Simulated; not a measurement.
# Cd chain started as a dimerised line: one chain at several levels of theory

Wanted: the relaxed geometry and the open channels of the Cd chain started as a dimerised line, by several methods.

Program: an electronic-structure code. Level of theory: DFT PBE, plane waves, PAW; relaxation of a chain's period, in the first sound run; inputs show where later runs differ. Results are calculated unless marked as measured.

Report form: the programs' logs are mostly left out.

## 1. The starting structure

The cell holds 2 atoms: 2 Cd. Its edges and angles: a = 7.500 Å, b = 7.500 Å, c = 5.472 Å, α = 90.0°, β = 90.0°, γ = 90.0°. Vacuum lies along a and b. The structure's axis is c.

Coordinates:

```cif
data_structure
_symmetry_space_group_name_H-M 'P 1'
_symmetry_Int_Tables_number 1
_cell_length_a 7.5000
_cell_length_b 7.5000
_cell_length_c 5.4720
_cell_angle_alpha 90.000
_cell_angle_beta 90.000
_cell_angle_gamma 90.000
_cell_volume 307.80
loop_
_atom_site_label
_atom_site_type_symbol
_atom_site_fract_x
_atom_site_fract_y
_atom_site_fract_z
_atom_site_occupancy
Cd1 Cd 0.50000 0.50000 0.00000 1
Cd2 Cd 0.50000 0.50000 0.45000 1
```

## 2. The relaxed wire, level PBE, cutoff 420 eV

Band widths follow the bond lengths, so the chain is relaxed first. The atoms and the third cell vector are free; the box across stays fixed as vacuum. Moments are seeded so that a magnetic state can form if it lies lower. A Fermi-Dirac smearing is set since the result may be a metal. The pressure printed is a third of the stress's trace over the whole box, vacuum included; only the stress along the axis is relaxed.

The input, input.yaml:

```yaml
crystal:
  lattice:
    - [7.5, 0.0, 0.0]
    - [0.0, 7.5, 0.0]
    - [0.0, 0.0, 5.472]
  atoms:
    - { symbol: Cd, position: [0.5, 0.5, 0.0], spin: 0.5 }
    - { symbol: Cd, position: [0.5, 0.5, 0.45], spin: 0.5 }
magnetization:
  spin_polarized: true
kpoints:
  mp_grid: { grid: [1, 1, 15] }
scf:
  occupations: { method: fermi_dirac, width: 0.05 }
hamiltonian:
  xc: pbe
relax:
  cell: { fix: [a, b, alpha, beta, gamma] }
  max_steps: 60
```

Run with:

```
$ dft run input.yaml --threads 4 --pin off --max-ram 8192MiB --backend cpu --events-out ev --progress --plain --runs-dir out
```

Run time: 22 s. Hardware: 4 threads of Arm Neoverse V2, shared host; peak memory 0.64 GiB; 83 s of CPU time.

Step by step:

```csv
step,energy less that of the first step (eV),largest force component (eV/Å),pressure (GPa),volume (Å³)
1,0.0000,2.9361,0.93,307.80
2,-0.2904,1.1936,0.60,306.43
3,-0.4447,0.1022,0.17,317.31
4,-0.4747,0.0026,0.02,326.50
5,-0.4892,0.0112,0.03,333.39
6,-0.5068,0.0152,0.01,341.01
7,-0.5201,0.0119,-0.12,356.02
8,-0.5204,0.0091,-0.11,354.37
9*,-0.5289,0.0093,-0.06,354.37
10,-0.5321,0.0019,-0.08,360.11
11,-0.5331,0.0112,-0.10,365.68
12,-0.5331,0.0003,-0.10,366.49
13*,-0.5336,0.0003,-0.10,366.49
```

Relaxation steps marked * repeat the geometry before them on a plane-wave basis chosen anew for their cell, so energy and pressure can jump there.

The run keeps the 16 symmetry operations that it works with, so distortions that break them were not tested.

```csv
cell as run,before,after,change
c (Å),5.472,6.515,+19.1 %
```

The atoms that moved most (Å, along periodic axes as changes of fractional coordinates times the final cell, across vacuum about the mean position):

```csv
atom,dx,dy,dz,length
Cd1,0.000,0.000,-0.163,0.163
Cd2,0.000,0.000,0.163,0.163
```

The relaxed structure:

```
Cd
1.0
     7.50000    0.00000    0.00000
     0.00000    7.50000    0.00000
     0.00000    0.00000    6.51542
Cd
2
Direct
  0.50000 0.50000 0.97498
  0.50000 0.50000 0.47502
```

Numbers from this step:

```yaml
cell_length_along_the_wire: 6.515 Å
```

The cell's length comes to 6.515 Å with no moment. The two atoms stand evenly on a line, so the true period is half of it. That is +19 % against the start, more than a small adjustment.

The cell grew by 19.1 % in its periodic edges. First to last step the energy falls by 0.534 eV, across changes of basis; the largest move, 0.16 Å, is that of Cd1 and 1 other atom alike.

## 3. The wire at its relaxed period, level PBE, cutoff 420 eV

This step: DFT PBE, plane waves, PAW; channels and complex bands of a perfect chain.

At the relaxed period the Bloch states of the perfect chain are found at each energy: those that move forward count the open channels, and those that decay describe how a disturbance dies away inside the wire itself. An energy step of 0.035 eV is under the 0.039 eV that the program asks for its thermal average at 300 K.

The input, input.yaml:

```yaml
crystal:
  lattice:
    - [7.5, 0.0, 0.0]
    - [0.0, 7.5, 0.0]
    - [0.0, 0.0, 6.5154171343]
  atoms:
    - { symbol: Cd, position: [0.5, 0.5, 0.97498068] }
    - { symbol: Cd, position: [0.5, 0.5, 0.47501932] }
kpoints:
  mp_grid: { grid: [1, 1, 13] }
  band_path: { path: ["Γ", Z], npoints: 60 }
scf:
  occupations: { method: fermi_dirac, width: 0.05 }
hamiltonian:
  xc: pbe
output:
  transmission:
    e_range: [-2, 2]
    de: 0.035
    kmesh: [1, 1]
    reduced_basis: true
    leads: [[0, 0]]
  dos: { projected: true, e_range: [-6, 4] }
  write_potential: true
  write_density: true
  volumetric_format: npy
  elf: true
```

The job ended after 33 s (4 threads; peak memory 0.65 GiB).

This step gave:

* channels at the energy nearest the Fermi level, one spin: 0
* conductance of the lead as this run defines it: 9.43e-9 G₀
* slowest decay in the lead at the energy nearest the Fermi level: 0.059 Å⁻¹
* band gap: 0.9913 eV

The open channels of the lead, one spin by energy, zero at the Fermi level:

energy (eV), open channels of the lead, one spin and a bar:
```
    -2.00       1.00 ##########
    -1.90       1.00 ##########
    -1.79       1.00 ##########
    -1.69       1.00 ##########
    -1.58       1.00 ##########
    -1.48       1.00 ##########
    -1.37       1.00 ##########
    -1.23       1.00 ##########
    -1.12       1.00 ##########
    -1.02       1.00 ##########
    -0.92       1.00 ##########
    -0.81       1.00 ##########
    -0.70       1.00 ##########
    -0.60       1.00 ##########
    -0.49       0.00 
    -0.39       0.00 
    -0.28       0.00 
    -0.18       0.00 
    -0.07       0.00 
    -0.01       0.00 
     0.07       0.00 
     0.17       0.00 
     0.28       0.00 
     0.38       0.00 
     0.48       0.00 
     0.59       1.00 ##########
     0.69       1.00 ##########
     0.80       1.00 ##########
     0.91       1.00 ##########
     1.01       1.00 ##########
     1.11       1.00 ##########
     1.22       3.00 ##############################
     1.36       3.00 ##############################
     1.47       3.00 ##############################
     1.57       3.00 ##############################
     1.68       3.00 ##############################
     1.78       3.00 ##############################
     1.89       3.00 ##############################
     1.99       3.00 ##############################
```

The slowest values at each energy, most degenerate partners merged, listed up to 1.5 1/Å. Im kz of the slowest decaying states against energy, zero at the Fermi level:

```csv
energy (eV),decay 1 (Å⁻¹),decay 2 (Å⁻¹),decay 3 (Å⁻¹),decay 4 (Å⁻¹)
-2.000,0.791,1.12,1.26,1.30
-1.790,0.770,1.10,1.23,1.30
-1.615,0.751,1.07,1.21,1.31
-1.405,0.727,1.05,1.19,1.30
-1.195,0.702,1.02,1.16,1.29
-0.985,0.674,0.987,1.14,1.27
-0.810,0.650,0.962,1.12,1.25
-0.600,0.618,0.931,1.09,1.23
-0.390,0.0375,0.584,0.899,1.07
-0.215,0.0540,0.554,0.872,1.04
-0.005,0.0590,0.514,0.838,1.01
0.205,0.0530,0.469,0.802,0.986
0.415,0.0313,0.419,0.765,0.957
0.590,0.371,0.733,0.932,1.12
0.800,0.303,0.693,0.901,1.10
1.010,0.211,0.650,0.869,1.08
1.185,0.0678,0.612,0.841,1.06
1.395,0.563,0.807,1.04,1.11
1.605,0.510,0.771,1.02,1.08
1.815,0.451,0.733,0.991,1.05
```

Electronic bands along the path, in eV, zero at the Fermi level:

```csv
point,band 19,band 20,band 21,band 22,band 23,band 24
Γ,-3.85,-0.50,0.50,1.21,1.21,2.57
halfway,-3.64,-1.81,1.46,1.46,2.34,2.78
Z,-2.98,-2.98,2.17,2.17,2.17,2.17
```

Electrostatic potential energy in the ca plane at fractional y = 0.500, with atoms of Cd within 0.2 Å of it. With pseudopotentials it is smooth inside the atoms' cores, unlike the true potential.

Ten even steps from '0' (-29 eV) to '9' (2 eV), each cell a mean:
```
999999999999999999
999999999999999999
999999999999999999
999999999999999999
999999999999999999
999999999999999999
789999987789999987
368999743358999753
026898410026998410
015898300014897300
015898300015898300
147998621137998621
678999876678999876
899999998899999998
999999999999999999
999999999999999999
999999999999999999
999999999999999999
999999999999999999
999999999999999999
```
Columns run along c (6.5 Å; values clipped at the 3rd and 97th percentile), rows up along a (7.5 Å). Atoms in or near the plane, at fractional coordinates: Cd at (0.97, 0.50), Cd at (0.48, 0.50).

Valence density in the ca plane at fractional y = 0.500, with atoms of Cd within 0.2 Å of it. It is the smooth field of the valence electrons, not physical close to the nuclei.

Values in e/Å³, 11 rows by 16 columns, each cell a mean:
```
 0  0  0  0  0  0  0  0  0  0  0  0  0  0  0  0
 0  0  0  0  0  0  0  0  0  0  0  0  0  0  0  0
 0  0  0  0  0  0  0  0  0  0  0  0  0  0  0  0
 0  0  0  0  0  0  0  0  0  0  0  0  0  0  0  0
 6  1  0  0  0  0  3  7  6  2  0  0  0  0  3  7
16  4  0  0  0  1  7 19 16  4  0  0  0  1  7 19
 3  1  0  0  0  0  1  3  3  1  0  0  0  0  1  3
 0  0  0  0  0  0  0  0  0  0  0  0  0  0  0  0
 0  0  0  0  0  0  0  0  0  0  0  0  0  0  0  0
 0  0  0  0  0  0  0  0  0  0  0  0  0  0  0  0
 0  0  0  0  0  0  0  0  0  0  0  0  0  0  0  0
```
Columns run along c (6.5 Å), rows up along a (7.5 Å). Atoms in or near the plane, at fractional coordinates: Cd at (0.97, 0.50), Cd at (0.48, 0.50).

ELF in the ca plane at fractional y = 0.500, with atoms of Cd within 0.2 Å of it. It is the smooth field of the valence electrons, not physical close to the nuclei.

Ten even steps from '_' (0.00) to '@' (0.86), each cell a mean:
```
____________________________________
..______________....______________..
::..__________..::::..__________..::
--::..______..::----::..______..::--
==--::..__..::--====--::____..::--==
------....::------------....::------
------::::::------------::::::------
==--::::::--::--====--::::::--::--==
**==--::::::--++****==::::::::--++**
@@++--::--::==**@@@@++--::--::==**@@
##++--::--::--**%%##++--::--::--**%%
++--::::::::--==++++--::--::::--==++
--::--::::----------::--::::--------
------::..::------------::..::------
----::......----------::......------
----..______::--------..______::----
::..________..::::::..________..::--
..____________......____________....
____________________________________
____________________________________
```
Columns run along c (6.5 Å), rows up along a (7.5 Å). Atoms in or near the plane, at fractional coordinates: Cd at (0.97, 0.50), Cd at (0.48, 0.50).

By hand: a barrier of this wire, of length L, would pass T ∝ exp(−2κL) at this energy; with κ = 0.059 Å⁻¹ one decade takes ln 10 / (2κ) = 19.5 Å.

At the computed energy nearest the Fermi level there are 0 channels a spin, and the thermal average gives 9.4e-9 G₀; the gap is 0.99 eV.

## 4. Relaxation of atoms and period

This step: DFT PBEsol, plane waves, PAW; relaxation of a chain's period.

The relaxation is repeated under another functional. PBEsol weakens PBE's gradient terms and usually lands between LDA and PBE.

The input, input.yaml:

```yaml
crystal:
  lattice:
    - [7.5, 0.0, 0.0]
    - [0.0, 7.5, 0.0]
    - [0.0, 0.0, 5.472]
  atoms:
    - { symbol: Cd, position: [0.5, 0.5, 0.0], spin: 0.5 }
    - { symbol: Cd, position: [0.5, 0.5, 0.45], spin: 0.5 }
magnetization:
  spin_polarized: true
kpoints:
  mp_grid: { grid: [1, 1, 15] }
scf:
  occupations: { method: fermi_dirac, width: 0.05 }
hamiltonian:
  xc: pbesol
relax:
  cell: { fix: [a, b, alpha, beta, gamma] }
  max_steps: 60
```

Elapsed: 11 s, on 4 threads; peak memory 0.59 GiB; 42 s of CPU time.

The steps of the relaxation:

```csv
step,energy less that of the first step (eV),largest force component (eV/Å),pressure (GPa),volume (Å³)
1,0.0000,2.7663,0.70,307.80
2,-0.2352,1.2926,0.53,302.57
3,-0.3772,0.1830,0.04,314.50
4,-0.3823,0.0935,-0.01,316.38
5,-0.3851,0.0025,-0.08,319.37
6*,-0.3855,0.0025,-0.08,319.37
```

Relaxation steps marked * repeat the geometry before them on a plane-wave basis chosen anew for their cell, so energy and pressure can jump there.

The run keeps the 16 symmetry operations that it works with, so distortions that break them were not tested.

```csv
cell as run,before,after,change
c (Å),5.472,5.678,+3.8 %
```

The atoms that moved most (Å, along periodic axes as changes of fractional coordinates times the final cell, across vacuum about the mean position):

```csv
atom,dx,dy,dz,length
Cd1,0.000,0.000,-0.142,0.142
Cd2,0.000,0.000,0.142,0.142
```

Final coordinates:

```xyz
2
Lattice="7.5000 0.0000 0.0000 0.0000 7.5000 0.0000 0.0000 0.0000 5.6777" Properties=species:S:1:pos:R:3
Cd    3.7500    3.7500   -0.1421
Cd    3.7500    3.7500    2.6971
```

The cell's length comes to 5.678 Å, -12.9 % against the first run, with no moment. The two atoms stand evenly on a line, so the true period is half of it.

## 5. The wire at its relaxed period, level PBEsol, cutoff 420 eV

This step: DFT PBEsol, plane waves, PAW; channels and complex bands of a perfect chain.

The channels are counted again under PBEsol, at the period that it gave.

The input, input.yaml:

```yaml
crystal:
  lattice:
    - [7.5, 0.0, 0.0]
    - [0.0, 7.5, 0.0]
    - [0.0, 0.0, 5.6776910184]
  atoms:
    - { symbol: Cd, position: [0.5, 0.5, 0.974964122] }
    - { symbol: Cd, position: [0.5, 0.5, 0.475035878] }
kpoints:
  mp_grid: { grid: [1, 1, 15] }
  band_path: { path: ["Γ", Z], npoints: 60 }
scf:
  occupations: { method: fermi_dirac, width: 0.05 }
hamiltonian:
  xc: pbesol
output:
  transmission:
    e_range: [-2, 2]
    de: 0.035
    kmesh: [1, 1]
    reduced_basis: true
    leads: [[0, 0]]
  dos: { projected: true, e_range: [-6, 4] }
```

Elapsed: 26 s, on 4 threads; peak memory 0.67 GiB; 95 s of CPU time.

Open channels of the lead, one spin against energy, zero at the Fermi level:

```csv
energy (eV),"open channels of the lead, one spin"
-2.000,1
-1.895,1
-1.790,1
-1.685,1
-1.615,1
-1.510,1
-1.405,1
-1.300,1
-1.195,1
-1.090,1
-0.985,1
-0.915,1
-0.810,1
-0.705,1
-0.600,1
-0.495,1
-0.390,1
-0.285,1
-0.215,1
-0.110,0
-0.005,0
0.100,0
0.205,2
0.310,3
0.415,3
0.485,3
0.590,3
0.695,3
0.800,3
0.905,3
1.010,3
1.115,3
1.185,3
1.290,3
1.395,3
1.500,3
1.605,3
1.710,3
1.815,3
1.885,3
```

At the computed energy nearest the Fermi level there are 0 channels a spin, and the thermal average gives 0.00756 G₀; the gap is 0.33 eV.

## 6. Relaxation of atoms and period, cutoff 500 eV

This step: DFT r2SCAN, plane waves, PAW; relaxation of a chain's period.

The relaxation is repeated under another functional. r2SCAN also reads the kinetic-energy density; it often gives larger moments and wider gaps than PBE, at a higher cost. Against the first PBE run of this kind, the cutoff is 500 eV against 420.

The input, input.yaml:

```yaml
crystal:
  lattice:
    - [7.5, 0.0, 0.0]
    - [0.0, 7.5, 0.0]
    - [0.0, 0.0, 5.472]
  atoms:
    - { symbol: Cd, position: [0.5, 0.5, 0.0], spin: 0.5 }
    - { symbol: Cd, position: [0.5, 0.5, 0.45], spin: 0.5 }
magnetization:
  spin_polarized: true
kpoints:
  mp_grid: { grid: [1, 1, 15] }
scf:
  occupations: { method: fermi_dirac, width: 0.05 }
hamiltonian:
  xc: r2scan
relax:
  cell: { fix: [a, b, alpha, beta, gamma] }
  max_steps: 60
```

Elapsed: 39 s, on 4 threads; peak memory 1.2 GiB.

Relaxation path:

```csv
step,energy less that of the first step (eV),largest force component (eV/Å),pressure (GPa),volume (Å³)
1,0.0000,2.9179,0.81,307.80
2,-0.2752,1.2340,0.54,304.95
3,-0.4123,0.1291,0.05,315.80
4,-0.4174,0.0731,-0.02,318.03
5,-0.4198,0.0018,-0.09,320.90
6*,-0.4212,0.0018,-0.09,320.90
```

Relaxation steps marked * repeat the geometry before them on a plane-wave basis chosen anew for their cell, so energy and pressure can jump there.

Forces are held to the 16 operations that the run works with; a distortion that breaks them can't arise in this run.

```csv
cell as run,before,after,change
c (Å),5.472,5.705,+4.3 %
```

The atoms that moved most (Å, along periodic axes as changes of fractional coordinates times the final cell, across vacuum about the mean position):

```csv
atom,dx,dy,dz,length
Cd1,0.000,0.000,-0.143,0.143
Cd2,0.000,0.000,0.143,0.143
```

The relaxed structure:

```cif
data_structure
_symmetry_space_group_name_H-M 'P 1'
_symmetry_Int_Tables_number 1
_cell_length_a 7.5000
_cell_length_b 7.5000
_cell_length_c 5.7050
_cell_angle_alpha 90.000
_cell_angle_beta 90.000
_cell_angle_gamma 90.000
_cell_volume 320.90
loop_
_atom_site_label
_atom_site_type_symbol
_atom_site_fract_x
_atom_site_fract_y
_atom_site_fract_z
_atom_site_occupancy
Cd1 Cd 0.50000 0.50000 0.97497 1
Cd2 Cd 0.50000 0.50000 0.47503 1
```

The cell's length comes to 5.705 Å, -12.4 % against the first run, with no moment. The two atoms stand evenly on a line, so the true period is half of it.

## 7. Bands of the perfect wire, level r2SCAN, cutoff 500 eV

This step: DFT r2SCAN, plane waves, PAW; channels and complex bands of a perfect chain.

The channels are counted again under r2SCAN, at the period that it gave. Its window is narrower, to save time.

The input, input.yaml:

```yaml
crystal:
  lattice:
    - [7.5, 0.0, 0.0]
    - [0.0, 7.5, 0.0]
    - [0.0, 0.0, 5.7049684053]
  atoms:
    - { symbol: Cd, position: [0.5, 0.5, 0.974974124] }
    - { symbol: Cd, position: [0.5, 0.5, 0.475025876] }
kpoints:
  mp_grid: { grid: [1, 1, 15] }
  band_path: { path: ["Γ", Z], npoints: 60 }
scf:
  occupations: { method: fermi_dirac, width: 0.05 }
hamiltonian:
  xc: r2scan
output:
  transmission:
    e_range: [-0.7, 0.7]
    de: 0.035
    kmesh: [1, 1]
    reduced_basis: true
    leads: [[0, 0]]
  dos: { projected: true, e_range: [-6, 4] }
```

The job ended after 53 s (4 threads; peak memory 1.3 GiB; 3.3 min of CPU time).

At the computed energy nearest the Fermi level there are 0 channels a spin, and the thermal average gives 3.6e-4 G₀; the gap is 0.48 eV.

## 8. Relaxation of atoms and period

This step: DFT LDA, plane waves, PAW; relaxation of a chain's period.

The relaxation is repeated under another functional. LDA has no gradient terms and tends to overbind, so it marks the short end of the likely bond lengths.

The input, input.yaml:

```yaml
crystal:
  lattice:
    - [7.5, 0.0, 0.0]
    - [0.0, 7.5, 0.0]
    - [0.0, 0.0, 5.472]
  atoms:
    - { symbol: Cd, position: [0.5, 0.5, 0.0], spin: 0.5 }
    - { symbol: Cd, position: [0.5, 0.5, 0.45], spin: 0.5 }
magnetization:
  spin_polarized: true
kpoints:
  mp_grid: { grid: [1, 1, 15] }
scf:
  occupations: { method: fermi_dirac, width: 0.05 }
hamiltonian:
  xc: lda
relax:
  cell: { fix: [a, b, alpha, beta, gamma] }
  max_steps: 60
```

It took 8.9 s on 4 threads; peak memory 0.53 GiB; 33 s of CPU time.

The steps of the relaxation:

```csv
step,energy less that of the first step (eV),largest force component (eV/Å),pressure (GPa),volume (Å³)
1,0.0000,2.5951,0.49,307.80
2,-0.2111,1.3261,0.45,299.38
3,-0.3306,0.2353,-0.07,311.83
4,-0.3339,0.0873,-0.07,311.63
5,-0.3345,0.0002,-0.08,312.20
6*,-0.3346,0.0003,-0.08,312.20
```

Relaxation steps marked * repeat the geometry before them on a plane-wave basis chosen anew for their cell, so energy and pressure can jump there.

The run keeps the 16 symmetry operations that it works with, so distortions that break them were not tested.

```csv
cell as run,before,after,change
c (Å),5.472,5.550,+1.4 %
```

The atoms that moved most (Å, along periodic axes as changes of fractional coordinates times the final cell, across vacuum about the mean position):

```csv
atom,dx,dy,dz,length
Cd1,0.000,0.000,-0.139,0.139
Cd2,0.000,0.000,0.139,0.139
```

Final coordinates:

```
Cd
1.0
     7.50000    0.00000    0.00000
     0.00000    7.50000    0.00000
     0.00000    0.00000    5.55017
Cd
2
Direct
  0.50000 0.50000 0.97500
  0.50000 0.50000 0.47500
```

The cell's length comes to 5.550 Å, -14.8 % against the first run, with no moment. The two atoms stand evenly on a line, so the true period is half of it.

[end of part 1 of 2]

[Logs are printed without paths, hosts, clocks, repeated set-up lines and the standing remarks that a program may print on its own settings, such as how far it seeks lower states.]

[Hosts, paths, dates, database ids (printed as entryN), source tags and the programs' standing remarks are cut or masked in the printed files.]
